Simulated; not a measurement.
```
In2Se2 monolayer in a perpendicular field
1.0
     3.95024    0.00000    0.00000
    -1.97512    3.42101    0.00000
     0.00000    0.00000   23.35486
Se In
2 2
Direct
  0.33333 0.66667 0.38536
  0.33333 0.66667 0.61464
  0.00000 0.00000 0.44106
  0.00000 0.00000 0.55894
# method: plane-wave DFT, PBEsol-D3(BJ), built-in PAW (and 3 further levels or steps)
# program: unnamed code
# settings of one run: cutoff 420 eV, 12×12×1 k-mesh, smearing width 0.05 eV, 1 layers, stack In2Se2 monolayer
# cost: 10 runs, 6.4 min in all on 4 threads of Arm Neoverse V2, shared host (the runs of this entry)
# notes: The program’s warnings: xc potential rough in thin density. Semilocal functionals give gaps that are too small, and excitons are not included. The field series itself is without spin-orbit coupling.
# gap without field: 1.84 eV
# ionisation energy, upper face: 6.06 eV
# electron affinity, upper face: 4.22 eV
# equivalent conductor thickness, atoms held: 7.25 Å
# largest split over 2k that stays linear in k at 0 V/Å: 0 eV Å
# largest split over 2k that stays linear in k at 0.3 V/Å: 0.515 eV Å
```

```
1T-ZnBr2 monolayer in a perpendicular field
1.0
     3.58657    0.00000    0.00000
    -1.79329    3.10606    0.00000
     0.00000    0.00000   20.97302
Br Zn
2 1
Direct
  0.66667 0.33333 0.42912
  0.33333 0.66667 0.57088
  0.00000 0.00000 0.50000
# method: plane-wave DFT, RPBE-D3(BJ), built-in PAW (and 4 further levels or steps)
# program: unnamed code
# settings of one run: cutoff 420 eV, 18×18×1 k-mesh, smearing width 0.02585 eV, 1 layers, stack 1T-ZnBr2 monolayer
# cost: 13 runs, 3.1 min in all on 4 threads of Arm Neoverse V2, shared host (the runs of this entry)
# notes: The program’s warnings: xc potential rough in thin density. Semilocal functionals give gaps that are too small, and excitons are not included. The field series itself is without spin-orbit coupling. RPBE with D3(BJ) overbinds, and the relaxed cell is some per cent too small.
# gap without field: 3.60 eV
# ionisation energy, upper face: 6.56 eV
# electron affinity, upper face: 2.96 eV
# equivalent conductor thickness, atoms held: 4.66 Å
# equivalent conductor thickness, atoms relaxed: 4.90 Å
# largest split over 2k that stays linear in k at -0.2 V/Å: 1.18 eV Å
```

[Logs are printed without paths, hosts, clocks, repeated set-up lines and the standing remarks that a program may print on its own settings, such as how far it seeks lower states.]

[Hosts, paths, dates, database ids (printed as entryN), source tags and the programs' standing remarks are cut or masked in the printed files.]

[Maps of the electrostatic potential energy from the program leave out the sawtooth potential of an applied field or a dipole correction, so their vacuum need not be flat; planar profiles and work functions include it.]
